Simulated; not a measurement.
# In2Te2 monolayer in a perpendicular field, part 2 of 2

Aim: how the In2Te2 monolayer screens a field along its normal, and what the field does to its bands. A positive field points along +c.

Plane-wave DFT, PBE-D3(BJ), built-in PAW.

So far. Step 2 (Relaxation): The lattice constant a goes from 4.415 to 4.313 Å.

## (3) Single point, field 0, start network

A sawtooth potential applies the field, turning back in the middle of the vacuum. With the dipole correction the typed value is the field outside the slab. The induced dipole is small, so the SCF threshold is tight.

The cell differs from the one that the last finished run ended in (c 41.599 → 23.600 Å).

Contents of input.yaml:

```yaml
crystal:
  lattice:
    - [4.3130482059, 0.0, 0.0]
    - [-2.156524103, 3.7352093141, 0.0]
    - [0.0, 0.0, 23.6004375598]
  atoms:
    - { symbol: Te, position: [0.3333333333, 0.6666666667, 0.3813488617] }
    - { symbol: In, position: [0.0, 0.0, 0.440913312] }
    - { symbol: In, position: [0.0, 0.0, 0.559086688] }
    - { symbol: Te, position: [0.3333333333, 0.6666666667, 0.6186511383] }
kpoints:
  mp_grid: { grid: [12, 12, 1] }
  band_path:
    path: [[0, 0, 0], [0.5, 0, 0], [0.33333333, 0.33333333, 0], [0, 0, 0]]
    npoints: 16
hamiltonian:
  xc: pbe
  dispersion: d3bj
scf:
  occupations: { method: fermi_dirac, width: 0.02585 }
  convergence: { dr2_threshold: 1.0e-10 }
efield:
  axis: 3
  dipole_correction: true
  ramp_position: 0.97
  ramp_width: 0.06
  amplitude: 0
output:
  dos: { projected: true, e_range: [-6, 5] }
  write_potential: true
  write_density: true
  volumetric_format: npy
  elf: true
```

Command:

```sh
dft run input.yaml --threads 2 --pin off --max-ram 3072MiB --backend cpu --events-out ev --progress --plain --runs-dir out
```

Numbers of over 12 decimals in the logs are rounded to 6 here.

The program printed:

```text
[...]
Crystal: 4 atoms, lattice volume = 380.206 Å³
Basis set: ecut = 420 eV, 7345 PW (Γ)
Bands: 35, of which v1, the nominal top of the filled ones, is band 29 counted from 1 (28 counted from 0)
Symmetry: 6 space group operations
k-points: 19 of 144 (time reversal used)
[...]
SCF iter   1: F=—  HF=-25157.913448 eV  |F-HF|=—  |Δ(HF+E_count)|=         —  Δρ=1.23e-3  dr2=8.08e-3  ethr=1.77e-3  p=0.000 e·Å  D=7.11e-14 V/Å  ΔV_dip=-0.00 eV  dr2_dipole=8.53e-9  V_vac-E_F(+/−)=4.59/4.59 eV  ⟨swp⟩=9.1  Hψ=3372  notcnv=0
efield: sawtooth ramp at fractional position 0.9700 (set: `efield.ramp_position`, or a place that a band, a saddle search or an elastic batch's reference lends), width 0.0600; the density the first Hamiltonian is built on has a dipole p = 0.000 e·Å; the dipole correction subtracts the counter field D = 7.11e-14 V/Å, which shifts the + side's vacuum level by -0.00 eV against the − side's; the planar-averaged density in the ramp window peaks in size at 1.1e-6 e/Å³
[...]
SCF iter   2: F=—  HF=-25157.913401 eV  |F-HF|=—  |Δ(HF+E_count)|=   4.69e-5  Δρ=5.32e-4  dr2=1.36e-3  ethr=1.39e-5  p=0.000 e·Å  D=2.55e-5 V/Å  ΔV_dip=-0.00 eV  dr2_dipole=8.76e-8  V_vac-E_F(+/−)=4.61/4.61 eV  ⟨swp⟩=3.2  Hψ=1606  notcnv=0  defer=21
[...]
SCF iter  10: F=-25157.914000 eV  HF=-25157.914000 eV  |F-HF|=7.28e-12  |Δ(HF+E_count)|=   1.99e-9  Δρ=1.11e-7  dr2=6.75e-11  ethr=1.00e-12  p=0.000 e·Å  D=9.83e-8 V/Å  ΔV_dip=-0.00 eV  dr2_dipole=5.15e-14  V_vac-E_F(+/−)=4.62/4.62 eV  ⟨swp⟩=9.2  Hψ=2195  notcnv=0
SCF 1 converged in 10 iterations: F = -25157.914000 eV  dr2 = 6.75e-11
[...]
NSCF: frozen V_eff on 49 k-points
efield: sawtooth ramp at fractional position 0.9700 (kept from the solve that this one continues, or follows in the run), width 0.0600; the density the first Hamiltonian is built on has a dipole p = 0.000 e·Å; the dipole correction subtracts the counter field D = 9.83e-8 V/Å, which shifts the + side's vacuum level by -0.00 eV against the − side's; the planar-averaged density in the ramp window peaks in size at 1.4e-6 e/Å³
[...]
SCF converged after 10 iterations
Free energy (F): -25157.914000 eV
[...]
Internal energy: -25157.914000 eV  (E = F + TS)
E sigma→0 (E₀):  -25157.914000 eV
Fermi energy:    -0.175220 eV
Dipole field:    D = -0.000000 V/Å  (p = -0.000000 e·Å, saw-weighted, corrected)
Work function:   Φ+ = 4.6234 eV   Φ− = 4.6234 eV
Levels:          The Fermi level and band energies are counted from a zero that moves with the ramp; work functions are not
[...]
--- Band table (eV; the first three rows and the last of 19) ---
  k-point 0: bands = [... 25 lower, -1.2719, -1.1608, -1.1608, -1.0619, 0.6066, 1.4728, 2.9253, 2.9253, ... 2 higher]
  k-point 1: bands = [... 25 lower, -1.6017, -1.3707, -1.2469, -1.0144, 0.9791, 1.8375, 2.6818, 3.0254, ... 2 higher]
  k-point 2: bands = [... 25 lower, -2.2667, -1.6137, -1.4621, -1.0328, 1.3928, 1.8094, 2.9281, 3.2353, ... 2 higher]
  k-point 18: bands = [... 25 lower, -3.5646, -2.6102, -2.3095, -2.1040, 1.3008, 1.4111, 2.9001, 3.4538, ... 2 higher]
```

The job ended after 38 s (2 threads of Intel Xeon at 2.70GHz, shared host; peak memory 0.79 GiB).

This step gave:

- gap on the k-mesh: 1.620 eV
- dipole along the normal: -2.59e-7 e·Å
- gap along the path: 1.616 eV
- smallest direct gap along the path: 1.669 eV
- ionisation energy, upper face: 5.458 eV
- electron affinity, upper face: 3.842 eV
- gap, the smaller of path and mesh: 1.616 eV

Running mean over a fixed 2.5 Å (it still follows the layers) of the planar mean; the ramp of the sawtooth is left out. Electron's electrostatic potential energy less the Fermi level against z:

```
z (Å)  electron's electrostatic potential energy less the Fermi level (eV)
  3.0                                                                 4.62
  3.5                                                                 4.62
  4.0                                                                 4.62
  4.5                                                                 4.62
  5.0                                                                 4.62
  5.5                                                                 4.61
  6.0                                                                 4.57
  6.5                                                                 4.42
  7.0                                                                 3.80
  7.5                                                                 2.75
  8.0                                                                 1.90
  8.5                                                                0.265
  9.0                                                                -1.77
  9.5                                                                -3.25
 10.0                                                                -3.61
 10.5                                                                -3.37
 11.0                                                                -2.26
 11.5                                                                -1.30
 12.0                                                                -1.23
 12.5                                                                -2.00
 13.0                                                                -3.22
 13.5                                                                -3.60
 14.0                                                                -3.40
 14.5                                                                -2.14
 15.0                                                               -0.149
 15.5                                                                 1.66
 16.0                                                                 2.59
 16.5                                                                 3.59
 17.0                                                                 4.35
 17.5                                                                 4.55
 18.0                                                                 4.61
 18.5                                                                 4.62
 19.0                                                                 4.62
 19.5                                                                 4.62
 20.0                                                                 4.62
 20.5                                                                 4.62
```

The density of states has structure finer than the step of the table below, so its rows give means over 0.25 eV, whole bins alone (the curve runs from -6 to 2.77 eV). Peaks (eV: height): -5.890: 7.72, -3.270: 10.5, -2.360: 8.34, -2.030: 11.1, -1.840: 5.83, -0.840: 10.0, 1.610: 8.61.

The density of states by energy, zero at the Fermi level of the run, which the smearing sets inside the gap; means over each step:

```
energy (eV)  density of states (states/eV a cell)
      -5.75                                 0.231
      -5.50                                  1.51
      -5.25                                  1.75
      -5.00                                 0.983
      -4.75                                 0.753
      -4.50                                 0.645
      -4.25                                 0.614
      -4.00                                 0.733
      -3.75                                 0.666
      -3.50                                 0.885
      -3.25                                  4.60
      -3.00                                  1.62
      -2.75                                  2.97
      -2.50                                  4.13
      -2.25                                  5.17
      -2.00                                  6.41
      -1.75                                  4.20
      -1.50                                  3.04
      -1.25                                  2.51
      -1.00                                  2.03
      -0.75                                  1.26
      -0.50                                     0
      -0.25                                     0
       0.00                                     0
       0.25                                     0
       0.50                                     0
       0.75                                0.0683
       1.00                                  1.07
       1.25                                  1.79
       1.50                                  5.80
       1.75                                  4.79
       2.00                                  2.02
       2.25                                 0.404
       2.50                               0.00204
```

Projected DOS per atom over height of the atomic layer and energy from the Fermi level. Layers: Te In In Te from below.

Ten even steps from '0' (0.00 states/eV) to '9' (2.40 states/eV), each cell a mean:
```
0000
0110
3443
3443
0110
0000
0000
0000
0000
3113
4114
7227
9229
5225
2112
3223
0000
0000
0000
1111
1221
1221
```
Columns: height of the atomic layer (Å) from 9 to 14.6 (not evenly spaced); rows upwards: energy from the Fermi level (eV) from -5.96 to 2.77.

The electronic bands at the labelled points (eV, zero at the Fermi level of the run, which the smearing sets inside the gap):

```
  point  band 26  band 27  band 28  band 29  band 30  band 31  band 32  band 33
      Γ    -1.10    -0.99    -0.99    -0.89     0.78     1.65     3.10     3.10
halfway    -2.42    -1.72    -1.55    -1.00     1.52     1.57     3.42     3.53
      M    -2.21    -2.20    -1.98    -1.88     0.82     1.36     2.90     2.94
halfway    -2.84    -2.61    -2.01    -1.91     1.34     1.73     2.98     3.61
      K    -3.39    -2.44    -2.13    -1.93     1.48     1.59     3.08     3.63
halfway    -2.35    -2.30    -2.04    -1.05     1.83     2.11     2.84     3.72
      Γ    -1.10    -0.99    -0.99    -0.89     0.78     1.65     3.10     3.10
```

Electrostatic potential energy in the ca plane at fractional y = 0.667, with atoms of Te within 0.2 Å of it. With pseudopotentials it is smooth inside the atoms' cores, unlike the true potential.

Ten even steps from '0' (-17 eV) to '9' (6 eV), each cell a mean:
```
99999999999999998888877666778776667788889999
99999999999999999888876656777765567888889999
99999999999999998888877666778766667788889999
99999999999999998877667777788877776677888999
99999999999999988752114678888887763114688999
99999999999999988602520478888888620440378999
99999999999999987409992278888887506995068899
99999999999999987309992278888887507996068899
99999999999999988503640478888888611660278899
99999999999999988751013678888887752002688999
99999999999999998876666777788877776667888999
```
Columns run along c (16.0 Å, from fractional 0.07 to 0.75 of the cell; values clipped at the 3rd and 97th percentile), rows up along a (4.3 Å). Atoms in or near the plane, at fractional coordinates: Te at (0.38, 0.33), Te at (0.62, 0.33).

ELF in the ca plane at fractional y = 0.667, with atoms of Te within 0.2 Å of it. It is the smooth field of the valence electrons, not physical close to the nuclei.

Ten even steps from '0' (0.00) to '9' (0.83), each cell a mean:
```
00000000000000001123443222344332233433210000
00000000000000000000122223345432222110000000
00000000000000000112333223344332223332100000
00000000000000124667776432222223356777653100
00000000000001368987667752111123677667887421
00000000000013589974345763100025764336899742
00000000000014699861004663100025652003799852
00000000000014699851003663100025652003799852
00000000000013689974235663100025764235899742
00000000000002468986667752110124676667997521
00000000000000135677776532222223467777764210
```
Columns run along c (16.0 Å, from fractional 0.07 to 0.75 of the cell), rows up along a (4.3 Å). Atoms in or near the plane, at fractional coordinates: Te at (0.38, 0.33), Te at (0.62, 0.33).

Valence density in the ca plane at fractional y = 0.667, with atoms of Te within 0.2 Å of it. It is the smooth field of the valence electrons, not physical close to the nuclei.

Ten steps, logarithmic in the rise over the least value, from '0' (0 e/Å³) to '9' (14 e/Å³), each cell a mean:
```
00000000000000000000111111100011111110000000
00000000000000000000011111100111111000000000
00000000000000000000111111100011111100000000
00000000000000000011121111000001112211000000
00000000000000000123332210000001123332110000
00000000000000001235764210000001235664210000
00000000000000001258986310000001247997320000
00000000000000001358996310000001247997321000
00000000000000001236764210000001235775310000
00000000000000000123332210000001123333210000
00000000000000000011222111000001112221100000
```
Columns run along c (16.0 Å, from fractional 0.07 to 0.75 of the cell), rows up along a (4.3 Å). Atoms in or near the plane, at fractional coordinates: Te at (0.38, 0.33), Te at (0.62, 0.33).

The gap is 1.62 eV, with the valence edge 5.46 eV and the conduction edge 3.84 eV under the upper vacuum level. Spin-orbit coupling, left out in this run, matters for the bands of elements this heavy.

## (4) Atoms held, field 0.1 V/Å

input.yaml, as its differences from that of step 3:

```diff
@@ -24,7 +24,6 @@
   dipole_correction: true
-  ramp_position: 0.97
-  ramp_width: 0.06
-  amplitude: 0
+  ramp_position: 0.961
+  ramp_width: 0.078
+  amplitude: 0.1
 output:
-  dos: { projected: true, e_range: [-6, 5] }
   write_potential: true
@@ -32,2 +31 @@
   volumetric_format: npy
-  elf: true
```

The program printed:

```text
[...]
Crystal: 4 atoms, lattice volume = 380.206 Å³
Basis set: ecut = 420 eV, 7345 PW (Γ)
Bands: 35, of which v1, the nominal top of the filled ones, is band 29 counted from 1 (28 counted from 0)
Symmetry: 6 space group operations
k-points: 19 of 144 (time reversal used)
[...]
k-point 0: bands = [... 25 lower, -1.2748, -1.1591, -1.1591, -1.0628, 0.6057, 1.4724, 2.9245, 2.9245, ... 2 higher]
  k-point 1: bands = [... 25 lower, -1.5999, -1.3733, -1.2454, -1.0151, 0.9781, 1.8371, 2.6805, 3.0247, ... 2 higher]
  k-point 2: bands = [... 25 lower, -2.2661, -1.6160, -1.4610, -1.0334, 1.3918, 1.8088, 2.9264, 3.2346, ... 2 higher]
  k-point 18: bands = [... 25 lower, -3.5643, -2.6117, -2.3101, -2.1036, 1.3001, 1.4104, 2.8992, 3.4530, ... 2 higher]
[key lines of the parts left out:]
SCF converged after 12 iterations
Free energy (F): -25157.917520 eV
Fermi energy:    -0.175968 eV
Dipole field:    D = 0.033505 V/Å  (p = 0.070400 e·Å, saw-weighted, corrected)
```

It took 40 s on 2 threads; peak memory 0.7 GiB; 78 s of CPU time.

The dipole is 0.0704 e·Å, and the gap 1.616 eV.

## (5) Atoms held, field -0.1 V/Å

input.yaml, as its differences from that of step 4:

```diff
@@ -26,3 +26,3 @@
   ramp_width: 0.078
-  amplitude: 0.1
+  amplitude: -0.1
 output:
```

The program printed:

```text
[...]
Crystal: 4 atoms, lattice volume = 380.206 Å³
Basis set: ecut = 420 eV, 7345 PW (Γ)
Bands: 35, of which v1, the nominal top of the filled ones, is band 29 counted from 1 (28 counted from 0)
Symmetry: 6 space group operations
k-points: 19 of 144 (time reversal used)
[...]
k-point 0: bands = [... 25 lower, -1.2748, -1.1591, -1.1591, -1.0628, 0.6057, 1.4724, 2.9245, 2.9245, ... 2 higher]
  k-point 1: bands = [... 25 lower, -1.5999, -1.3733, -1.2454, -1.0151, 0.9781, 1.8371, 2.6805, 3.0247, ... 2 higher]
  k-point 2: bands = [... 25 lower, -2.2661, -1.6160, -1.4610, -1.0334, 1.3918, 1.8088, 2.9264, 3.2346, ... 2 higher]
  k-point 18: bands = [... 25 lower, -3.5643, -2.6117, -2.3101, -2.1036, 1.3001, 1.4104, 2.8992, 3.4530, ... 2 higher]
[key lines of the parts left out:]
SCF converged after 12 iterations
Free energy (F): -25157.917520 eV
Fermi energy:    -0.175968 eV
Dipole field:    D = -0.033505 V/Å  (p = -0.070400 e·Å, saw-weighted, corrected)
```

The job ended after 26 s (2 threads; peak memory 0.7 GiB).

The dipole is -0.0704 e·Å, and the gap 1.616 eV.

## (6) Response, atoms held

This step: plane-wave DFT, PBE-D3(BJ), built-in PAW; response to a field along the normal, atoms held.

The dipoles give the slope, and the difference of two potentials shows where the field is screened.

This step gave:

```yaml
equivalent_conductor_thickness_p_eps_0ae: 7.907 Å
distance_between_the_outer_atoms: 5.600 Å
```

Table of dipole of the cell by applied field:

```
applied field (V/Å)  dipole of the cell (e·Å)
            -0.1000                   -0.0704
             0.0000                   -2.6e-7
             0.1000                    0.0704
```

Local field over the applied field, running mean. From the potentials at -0.1 and 0.1 V/Å; running mean over 2.5 Å. Local field over applied field against z:

```
z (Å)  local field over applied field
  4.5                           0.997
  5.0                           0.992
  5.5                           0.978
  6.0                           0.945
  6.5                           0.873
  7.0                           0.745
  7.5                           0.581
  8.0                           0.404
  8.5                           0.238
  9.0                           0.111
  9.5                          0.0536
 10.0                          0.0466
 10.5                          0.0549
 11.0                          0.0707
 11.5                          0.0939
 12.0                          0.0969
 12.5                          0.0752
 13.0                          0.0573
 13.5                          0.0477
 14.0                          0.0493
 14.5                          0.0940
 15.0                           0.208
 15.5                           0.369
 16.0                           0.546
 16.5                           0.715
 17.0                           0.851
 17.5                           0.934
 18.0                           0.974
 18.5                           0.990
 19.0                           0.996
```

Electrons, planar mean, per unit field. Table of induced electron density by z:

```
z (Å)  induced electron density (e/Å³ per V/Å)
  4.5                                   1.3e-5
  5.0                                   3.6e-5
  5.5                                   1.0e-4
  6.0                                   2.7e-4
  6.5                                   6.8e-4
  7.0                                  0.00156
  7.5                                  0.00285
  8.0                                  0.00310
  8.5                                  0.00148
  9.0                                   8.4e-4
  9.5                                   2.5e-4
 10.0                                  -3.2e-4
 10.5                                 -0.00107
 11.0                                   2.3e-5
 11.5                                   5.1e-4
 12.0                                  -3.7e-4
 12.5                                  -2.8e-4
 13.0                                   9.7e-4
 13.5                                   5.3e-4
 14.0                                  -2.2e-4
 14.5                                  -6.4e-4
 15.0                                 -0.00131
 15.5                                 -0.00283
 16.0                                 -0.00306
 16.5                                 -0.00180
 17.0                                  -8.1e-4
 17.5                                  -3.3e-4
 18.0                                  -1.2e-4
 18.5                                  -4.5e-5
 19.0                                  -1.5e-5
```

The smaller of the gaps on the path and on the k-mesh, counted as 0 under 0.03 eV. The gap stays at 1.62 eV for applied field from -0.1 to 0.1 V/Å.

By hand: between -0.1 and 0.1 V/Å the dipole changes by 0.1408 e·Å, a slope of 0.7040 e·Å²/V. A perfect conductor of thickness t has p = ε₀AEt, so t = 180.95 × 0.7040 / 16.110 = 7.91 Å (e/ε₀ = 180.95 V·Å, A in Å²).

The induced dipole is that of a conductor 7.91 Å thick.

## (7) Summary of results

```
gap without field                          : 1.62 eV
ionisation energy, upper face              : 5.46 eV
electron affinity, upper face              : 3.84 eV
equivalent conductor thickness, atoms held : 7.91 Å
```

**Reading.** The induced dipole equals that of a perfect conductor 7.91 Å thick, while the outer atoms lie 5.60 Å apart; an out-of-plane ε follows only once a thickness t is chosen, by 1 − 1/ε = 7.91 Å / t. The gap stays within 0.01 eV of 1.62 eV over the fields run, up to 0.1 V/Å in size. Semilocal functionals give gaps that are too small, and excitons are not included. Spin-orbit coupling is left out, which matters for the bands of elements this heavy.

[Logs are printed without paths, hosts, clocks, repeated set-up lines and the standing remarks that a program may print on its own settings, such as how far it seeks lower states.]

[Hosts, paths, dates, database ids (printed as entryN), source tags and the programs' standing remarks are cut or masked in the printed files.]

[Maps of the electrostatic potential energy from the program leave out the sawtooth potential of an applied field or a dipole correction, so their vacuum need not be flat; planar profiles and work functions include it.]

[The density of states shown here was stored with 400 of the rows of the run's finer table, so its peaks can read low, often by over a quarter, or be missed, and its means over a window can be off by a tenth or more.]
